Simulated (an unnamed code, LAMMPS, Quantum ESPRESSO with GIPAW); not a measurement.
# NMR parameters of a model of aluminosilicate glass, Si4Al6Ca4O21

Which local units give which NMR lines? A small periodic model is made and every site computed. The system is an aluminosilicate glass of 35 atoms, Si4Al6Ca4O21.

Report form: the programs' logs are mostly left out.

## (1) A classical quench

A disordered network takes many picoseconds of dynamics to form, which is cheap only with a classical potential.

4 SiO2, 3 Al2O3 and 4 CaO are placed at random in a cube, melted at 3500 K and cooled at 100 K/ps under a pair potential with partial charges, then annealed from 600 K and put through a short minimisation. The parameters are a working set for making starting structures, not a validated force field for this composition.

File glass.data:

```
glass

35 atoms
4 atom types

0 7.7750 xlo xhi
0 7.7750 ylo yhi
0 7.7750 zlo zhi

Masses

1 28.085 # Si
2 26.982 # Al
3 40.078 # Ca
4 15.999 # O

Atoms # charge

1 1 2.4000 3.7468 6.1162 5.4804
2 1 2.4000 3.5578 5.9536 3.3136
3 1 2.4000 3.7121 0.3908 3.0980
4 1 2.4000 2.5422 4.1056 7.2004
5 2 1.8000 4.1393 0.1093 6.3304
6 2 1.8000 1.0350 5.6932 0.4977
7 2 1.8000 6.7894 0.9054 0.6471
8 2 1.8000 2.4074 3.8119 3.1037
9 2 1.8000 3.9603 6.9365 0.9044
10 2 1.8000 4.0873 3.2478 5.6759
11 3 1.2000 5.8554 2.4063 6.2325
12 3 1.2000 1.9565 2.3575 5.7751
13 3 1.2000 0.8901 1.2874 3.8844
14 3 1.2000 1.9659 1.1320 2.3037
15 4 -1.2000 0.4263 3.4203 1.5028
16 4 -1.2000 6.2978 6.7673 1.3261
17 4 -1.2000 1.9182 5.8680 6.6692
18 4 -1.2000 7.7143 2.3973 6.6140
19 4 -1.2000 1.8571 7.4913 5.9783
20 4 -1.2000 0.0270 7.1401 4.6090
21 4 -1.2000 6.0719 5.1303 5.1648
22 4 -1.2000 7.1062 1.5812 4.6818
23 4 -1.2000 2.1894 2.5864 0.6891
24 4 -1.2000 5.6945 0.9317 3.7130
[... 8 lines left out ...]
33 4 -1.2000 5.8037 4.4238 0.7841
34 4 -1.2000 4.1915 4.3133 0.0391
35 4 -1.2000 7.0318 4.6756 2.9906
```

File in.glass:

```
units metal
atom_style charge
boundary p p p
read_data glass.data
pair_style hybrid/overlay coul/dsf 0.25 8.0 pedone 5.5
pair_coeff * * coul/dsf
pair_coeff 1 1 pedone 0 1 1 20 # Si-Si
pair_coeff 1 2 pedone 0 1 1 20 # Si-Al
pair_coeff 1 3 pedone 0 1 1 20 # Si-Ca
pair_coeff 1 4 pedone 0.340554 2.0067 2.1 1 # Si-O
pair_coeff 2 2 pedone 0 1 1 20 # Al-Al
pair_coeff 2 3 pedone 0 1 1 20 # Al-Ca
pair_coeff 2 4 pedone 0.361581 1.900442 2.164818 0.9 # Al-O
pair_coeff 3 3 pedone 0 1 1 20 # Ca-Ca
pair_coeff 3 4 pedone 0.030211 2.241334 2.923245 5 # Ca-O
pair_coeff 4 4 pedone 0.042395 1.379316 3.618701 22 # O-O
neigh_modify every 1 delay 0 check yes one 4000
minimize 1e-6 1e-6 300 3000
reset_timestep 0
timestep 0.001
velocity all create 3500 130 mom yes rot yes
thermo_style custom step temp pe press vol density
thermo 5000
fix 1 all nvt temp 3500 3500 0.1
run 20000
unfix 1
timestep 0.002
thermo 1333
dump 1 all custom 3200 quench.dump id type xs ys zs
dump_modify 1 sort id
fix 2 all nvt temp 3500 300 0.1
run 16000
unfix 2
undump 1
thermo 2500
fix 3 all npt temp 600 300 0.1 iso 1.0 1.0 1.0
run 15000
unfix 3
fix 4 all box/relax iso 0.0
minimize 1e-10 1e-8 2000 20000
write_dump all custom final.dump id type xs ys zs modify sort id
```

On the command line:

```console
$ lmp -in in.glass -log none -nocite
```

## (2) Relaxation by DFT

NMR parameters follow bond lengths and angles closely, so the start is relaxed by DFT first. Cell and atoms are free.

This step: DFT, PBE, plane waves, PAW, scalar-relativistic, relaxation; PAW set soft_1 (unnamed code).

File input.yaml:

```yaml
crystal:
  lattice:
    - [7.5768804545, 0.0, 0.0]
    - [0.0, 7.5768804545, 0.0]
    - [0.0, 0.0, 7.5768804545]
  atoms:
    - { symbol: Si, position: [0.557589, 0.640516, 0.187463] }
    - { symbol: Si, position: [0.998138, 0.532117, 0.9386] }
    - { symbol: Si, position: [0.09608, 0.162641, 0.251322] }
    - { symbol: Si, position: [0.79334, 0.176742, 0.013985] }
    - { symbol: Al, position: [0.23431, 0.303133, 0.678582] }
    - { symbol: Al, position: [0.423235, 0.296749, 0.013167] }
    - { symbol: Al, position: [0.681409, 0.833522, 0.868141] }
    - { symbol: Al, position: [0.86663, 0.477467, 0.454898] }
[... 23 atom lines left out ...]
    - { symbol: O, position: [0.710905, 0.587321, 0.333245] }
    - { symbol: O, position: [0.887429, 0.696454, 0.857117] }
    - { symbol: O, position: [0.636764, 0.812435, 0.097031] }
    - { symbol: O, position: [0.774976, 0.009031, 0.47835] }
  symmetry: { detect: false }
kpoints:
  mp_grid: { grid: [2, 2, 2] }
scf:
  occupations: { method: fermi_dirac, width: 0.05 }
hamiltonian:
  xc: pbe
  pseudopotentials: { kind: paw, paw: { folder: soft_1 } }
output:
  forces: true
  stress: true
relax:
  f_tol: 0.04
  max_steps: 160
  escape_saddle: false
  cell: { stress_tol: 0.4, fix: [] }
```

On the command line:

```console
$ dft run input.yaml --threads 4 --pin off --max-ram 14336MiB --backend cpu --events-out ev --progress --plain --runs-dir out
```

Wall time 2.2 min (4 threads of Arm Neoverse V1, shared host); peak memory 1.6 GiB.

The steps of the relaxation:

| step | energy less that of the first step (eV) | largest force component (eV/Å) | pressure (GPa) | volume (Å³) |
| --- | --- | --- | --- | --- |
| 1 | 0.0000 | 3.2839 | 9.61 | 434.98 |
| 2 | -1.8875 | 1.6862 | 4.93 | 443.69 |
| 3 | -2.7506 | 0.8058 | -0.30 | 454.92 |
| 4 | -2.9826 | 0.6267 | -0.37 | 458.57 |
| 5 | -3.0647 | 0.2308 | -0.02 | 458.28 |
| 6 | -3.1216 | 0.2833 | 0.31 | 456.74 |
| 7 | -3.1150 | 0.2236 | -0.09 | 457.23 |
| 8 | -3.1468 | 0.0781 | -0.04 | 458.08 |
| 9 | -3.1508 | 0.0713 | 0.03 | 457.42 |
| 10 | -3.1531 | 0.0370 | 0.01 | 457.30 |
| 11* | -3.2581 | 0.0370 | 0.39 | 457.30 |
| 12 | -3.2594 | 0.0557 | -0.02 | 460.43 |
| 13 | -3.2621 | 0.0230 | -0.04 | 460.23 |
| 14* | -3.2690 | 0.0228 | -0.03 | 460.23 |

Relaxation steps marked * repeat the geometry before them on a plane-wave basis chosen anew for their cell, so energy and pressure can jump there. Relaxation step 7 was tried and not accepted.

| cell as run | before | after | change |
| --- | --- | --- | --- |
| a (Å) | 7.577 | 7.630 | +0.7 % |
| b (Å) | 7.577 | 7.727 | +2.0 % |
| c (Å) | 7.577 | 7.841 | +3.5 % |
| α (°) | 90.00 | 88.49 | -1.7 % |
| β (°) | 90.00 | 95.19 | +5.8 % |
| γ (°) | 90.00 | 90.63 | +0.7 % |
| volume (Å³/atom) | 12.43 | 13.15 | +5.8 % |

The atoms that moved most (Å, as changes of fractional coordinates times the final cell):

| atom | dx | dy | dz | length |
| --- | --- | --- | --- | --- |
| O17 | 0.458 | -0.218 | 0.393 | 0.642 |
| O22 | -0.039 | 0.229 | 0.358 | 0.427 |
| Ca11 | 0.212 | -0.162 | 0.311 | 0.410 |
| O33 | -0.322 | 0.033 | 0.006 | 0.324 |
| O31 | -0.262 | 0.169 | -0.043 | 0.315 |
| O19 | 0.260 | 0.127 | -0.125 | 0.315 |
| O25 | -0.004 | -0.083 | -0.283 | 0.295 |
| O24 | -0.181 | 0.093 | -0.203 | 0.287 |

The relaxed structure:

```cif
data_structure
_symmetry_space_group_name_H-M 'P 1'
_symmetry_Int_Tables_number 1
_cell_length_a 7.6298
_cell_length_b 7.7274
_cell_length_c 7.8411
_cell_angle_alpha 88.489
_cell_angle_beta 95.190
_cell_angle_gamma 90.628
_cell_volume 460.23
loop_
_atom_site_label
_atom_site_type_symbol
_atom_site_fract_x
_atom_site_fract_y
_atom_site_fract_z
_atom_site_occupancy
Si1 Si 0.54791 0.64506 0.17824 1
Si2 Si 0.98251 0.54941 0.93854 1
Si3 Si 0.12427 0.16222 0.26468 1
Si4 Si 0.80504 0.18070 0.01078 1
Al5 Al 0.21012 0.31981 0.69615 1
Al6 Al 0.44567 0.29410 0.02957 1
Al7 Al 0.65989 0.84210 0.86473 1
Al8 Al 0.87849 0.46861 0.43134 1
Al9 Al 0.20336 0.54338 0.33911 1
Al10 Al 0.84420 0.13045 0.62829 1
Ca11 Ca 0.55386 0.49899 0.69244 1
Ca12 Ca 0.49698 0.99712 0.33931 1
Ca13 Ca 0.90700 0.83295 0.27854 1
Ca14 Ca 0.19077 0.84216 0.65719 1
O15 O 0.75541 0.06042 0.83841 1
O16 O 0.18455 0.99749 0.38572 1
O17 O 0.29831 0.23216 0.17822 1
O18 O 0.04028 0.64023 0.46397 1
O19 O 0.02537 0.33104 0.33153 1
O20 O 0.38895 0.68801 0.29625 1
O21 O 0.97422 0.08190 0.11600 1
O22 O 0.31154 0.41792 0.51770 1
O23 O 0.49459 0.51539 0.02512 1
O24 O 0.85298 0.37496 0.95194 1
O25 O 0.77411 0.34664 0.58150 1
O26 O 0.40679 0.25513 0.81517 1
O27 O 0.07230 0.13318 0.68961 1
O28 O 0.63667 0.18313 0.12319 1
O29 O 0.07387 0.60540 0.12575 1
O30 O 0.48155 0.79057 0.72173 1
O31 O 0.12570 0.50345 0.80484 1
O32 O 0.71762 0.58331 0.30511 1
O33 O 0.84515 0.70058 0.85589 1
O34 O 0.61705 0.83024 0.09204 1
O35 O 0.76580 0.98475 0.47410 1
```

## (3) Field gradients

Nuclei with spin above ½ feel the field gradient, which sets the width and offset of their lines. It is a ground-state property, so one SCF run gives it.

This step: DFT, PBE, plane waves, PAW, scalar-relativistic, field gradients; PAW set soft_1, on the relaxed atoms.

File input.yaml:

```yaml
crystal:
  lattice:
    - [7.62162199, -0.0398118, -0.34993911]
    - [-0.0398118, 7.72666762, 0.10179009]
    - [-0.34993911, 0.10179009, 7.83264877]
  atoms:
    - { symbol: Si, position: [0.5479127, 0.64506177, 0.17824023] }
    - { symbol: Si, position: [0.98251383, 0.5494128, 0.93854052] }
[... 27 atom lines left out ...]
    - { symbol: O, position: [0.48154889, 0.7905675, 0.72173389] }
    - { symbol: O, position: [0.12570015, 0.50344687, 0.80483773] }
    - { symbol: O, position: [0.71762061, 0.58330761, 0.30511194] }
    - { symbol: O, position: [0.84514765, 0.7005794, 0.85588526] }
    - { symbol: O, position: [0.61705007, 0.83024236, 0.09203617] }
    - { symbol: O, position: [0.76579511, -0.01525094, 0.47409507] }
  symmetry: { detect: false }
kpoints:
  mp_grid: { grid: [2, 2, 2] }
scf:
  occupations: { method: fixed }
hamiltonian:
  xc: pbe
  pseudopotentials: { kind: paw, frozen_core: stored, paw: { folder: soft_1 } }
output:
  forces: true
  stress: true
  efg: { quadrupole_moments_barn: { Al: 0.1466, Ca: -0.0408, O: -0.02558 } }
  write_density: true
  write_potential: true
  elf: true
  volumetric_format: npy
```

Elapsed: 22 s, on 4 threads; peak memory 1.6 GiB; 87 s of CPU time.

The largest coupling is 12.0 MHz, on Al10 (Al[4]).

Valence density in the ac plane at fractional y = 0.830, with atoms of Al and Ca and O within 0.2 Å of it. It is the smooth field of the valence electrons, not physical close to the nuclei.

Values in e/Å³, 11 rows by 16 columns, each cell a mean:
```
0.0 0.0 0.0 0.0 0.0 0.0 0.0 0.1 0.2 0.3 0.3 0.2 0.2 0.2 0.1 0.1
0.0 0.0 0.0 0.0 0.0 0.0 0.1 0.3 0.4 0.2 0.1 0.1 0.3 0.3 0.2 0.1
0.0 0.1 0.8 1.3 0.6 0.2 0.8 2.9 2.8 0.8 0.2 0.1 0.1 0.1 0.1 0.0
0.1 0.9 4.2 5.6 2.4 0.4 0.8 2.5 2.1 0.5 0.1 0.0 0.0 0.0 0.0 0.0
0.1 0.5 2.0 2.4 0.9 0.1 0.1 0.2 0.2 0.1 0.0 0.0 0.1 0.0 0.0 0.0
0.1 0.1 0.1 0.1 0.1 0.0 0.0 0.0 0.0 0.0 0.0 0.1 0.1 0.1 0.1 0.1
0.2 0.1 0.1 0.1 0.1 0.1 0.1 0.1 0.1 0.0 0.0 0.1 0.1 0.3 0.8 0.7
0.8 0.1 0.1 0.1 0.1 0.1 0.2 0.2 0.1 0.1 0.1 0.1 0.3 2.2 5.2 4.1
0.4 0.0 0.0 0.0 0.0 0.1 0.1 0.1 0.2 0.4 0.5 0.3 0.3 1.6 3.5 2.3
0.0 0.0 0.0 0.0 0.0 0.0 0.0 0.1 0.8 4.0 4.8 1.3 0.2 0.1 0.2 0.1
0.0 0.0 0.0 0.0 0.0 0.0 0.0 0.1 0.7 2.9 3.0 0.8 0.1 0.0 0.0 0.0
```
Columns run along a (7.6 Å), rows up along c (7.8 Å). Atoms in or near the plane, at fractional coordinates: Al at (0.66, 0.86), Ca at (0.91, 0.28), Ca at (0.19, 0.66), O at (0.62, 0.09).

ELF in the ac plane at fractional y = 0.830, with atoms of Al and Ca and O within 0.2 Å of it. It is the smooth field of the valence electrons, not physical close to the nuclei.

Ten even steps from '0' (0.00) to '9' (0.85), each cell a mean:
```
000000000024785212321
100000000111110035543
100000013454100146664
100121026888510146653
003675138999850134431
028999429979961011110
059999628999851000000
059999616998520000000
027998304665200122100
001442001221002444100
000000000000013554100
000010000000002431000
100110001000001111464
500110023100000016999
810000144210000039999
710000244200232039999
400000132114787317998
000000010138989712553
000000000269759830000
000000000379769830000
000000000258999510000
```
Columns run along a (7.6 Å), rows up along c (7.8 Å). Atoms in or near the plane, at fractional coordinates: Al at (0.66, 0.86), Ca at (0.91, 0.28), Ca at (0.19, 0.66), O at (0.62, 0.09).

## (4) The SCF step for GIPAW

The magnetic response is built on the occupied wave functions of its own program, converged tightly since errors pass straight into the currents.

A patched development version of Quantum ESPRESSO. The PAW files were made with ld1.x from the pslibrary 1.0.0 recipes, with GIPAW reconstruction switched on.

File run_scf.py:

```
from ase import Atoms
from ase.calculators.espresso import Espresso, EspressoProfile

atoms = Atoms(
    ['Si', 'Si', 'Si', 'Si', 'Al', 'Al', 'Al', 'Al', 'Al', 'Al', 'Ca', 'Ca', 'Ca', 'Ca', 'O', 'O', 'O', 'O', 'O', 'O', 'O', 'O', 'O', 'O', 'O', 'O', 'O', 'O', 'O', 'O', 'O', 'O', 'O', 'O', 'O'],
    cell=[
        [7.62162199, -0.03981180, -0.34993911],
        [-0.03981180, 7.72666762, 0.10179009],
        [-0.34993911, 0.10179009, 7.83264877],
    ],
    scaled_positions=[
        [0.54791270, 0.64506177, 0.17824023],
        [0.98251383, 0.54941280, 0.93854052],
        [0.12426968, 0.16222046, 0.26468321],
        [0.80504088, 0.18069572, 0.01077695],
        [0.21011700, 0.31980640, 0.69615394],
        [0.44566865, 0.29410075, 0.02957035],
        [0.65989201, 0.84209813, 0.86473152],
        [0.87848667, 0.46860676, 0.43133873],
        [0.20335989, 0.54337593, 0.33911196],
        [0.84420396, 0.13044954, 0.62829407],
        [0.55385568, 0.49899291, 0.69243527],
        [0.49697927, -0.00288107, 0.33930813],
        [0.90699982, 0.83295301, 0.27853992],
        [0.19077499, 0.84215971, 0.65719154],
        [0.75540970, 0.06041720, 0.83840806],
        [0.18454795, -0.00251004, 0.38571950],
        [0.29830880, 0.23215657, 0.17821851],
        [0.04027730, 0.64022957, 0.46397484],
        [1.02536590, 0.33104012, 0.33152723],
        [0.38894910, 0.68800609, 0.29625419],
        [0.97421983, 0.08189850, 0.11600280],
        [0.31154232, 0.41791955, 0.51769943],
        [0.49459267, 0.51538710, 0.02512151],
        [0.85297565, 0.37495993, 0.95193855],
        [0.77410840, 0.34664107, 0.58150301],
        [0.40678586, 0.25513256, 0.81517048],
        [0.07230016, 0.13318132, 0.68961014],
        [0.63666668, 0.18312656, 0.12319289],
        [0.07387016, 0.60539728, 0.12575444],
        [0.48154889, 0.79056750, 0.72173389],
        [0.12570015, 0.50344687, 0.80483773],
        [0.71762061, 0.58330761, 0.30511194],
        [0.84514765, 0.70057940, 0.85588526],
        [0.61705007, 0.83024236, 0.09203617],
        [0.76579511, -0.01525094, 0.47409507],
    ],
    pbc=True,
)
atoms.calc = Espresso(
    profile=EspressoProfile(command='mpirun -np 4 pw.x -nk 2', pseudo_dir='./'),
    pseudopotentials={
        'Si': 'Si.pbe-n-kjpaw_psl.1.0.0-gipaw.UPF',
        'Al': 'Al.pbe-n-kjpaw_psl.1.0.0-gipaw.UPF',
        'Ca': 'Ca.pbe-spn-kjpaw_psl.1.0.0-gipaw.UPF',
        'O': 'O.pbe-n-kjpaw_psl.1.0.0-gipaw.UPF',
    },
    input_data={
        'control': {'calculation': 'scf', 'prefix': 'x', 'outdir': './tmp/'},
        'system': {'ecutwfc': 50, 'ecutrho': 330, 'nbnd': 100, 'nosym': True},
        'electrons': {'conv_thr': 1.0e-09, 'mixing_beta': 0.7, 'electron_maxstep': 100},
    },
    kpts=(2, 2, 2),
    koffset=(1, 1, 1),
)
print('energy', atoms.get_potential_energy(), 'eV')
```

On the command line:

```console
$ python run_scf.py
```

## (5) GIPAW: job nmr

A weak, long-wave magnetic field induces currents, and the field that they make at each nucleus is its shielding.

File nmr.in:

```
&inputgipaw
  job = 'nmr'
  prefix = 'x'
  tmp_dir = './tmp/'
  restart_mode = 'from_scratch'
  verbosity = 'low'
  q_gipaw = 0.01
  spline_ps = .true.
  conv_threshold = 1.0d-12
  use_nmr_macroscopic_shape = .false.
  pawproj(1) = .true.
  pawproj(2) = .true.
  pawproj(3) = .true.
  pawproj(4) = .true.
/
```

On the command line:

```console
$ mpirun -np 4 gipaw.x -in nmr.in > nmr.out
```

This build of gipaw.x prints that it isn't audited and that its numbers are no references by themselves.

The f-sum rule, a check on cutoff and mesh, is missed by at most 0.030 electrons on its diagonal, or 8.4e-4 an atom.

(Part 1 of 2 ends here.)

[Logs are printed without paths, hosts, clocks, repeated set-up lines and the standing remarks that a program may print on its own settings, such as how far it seeks lower states.]

[Hosts, paths, dates, database ids (printed as entryN), source tags and the programs' standing remarks are cut or masked in the printed files.]

[Where a shifted k mesh is named, it is that of the shielding runs; field gradients and relaxations by the unnamed code can have run on the unshifted mesh.]

[This study's Quantum ESPRESSO runs used a patched development version (8.0dev).]
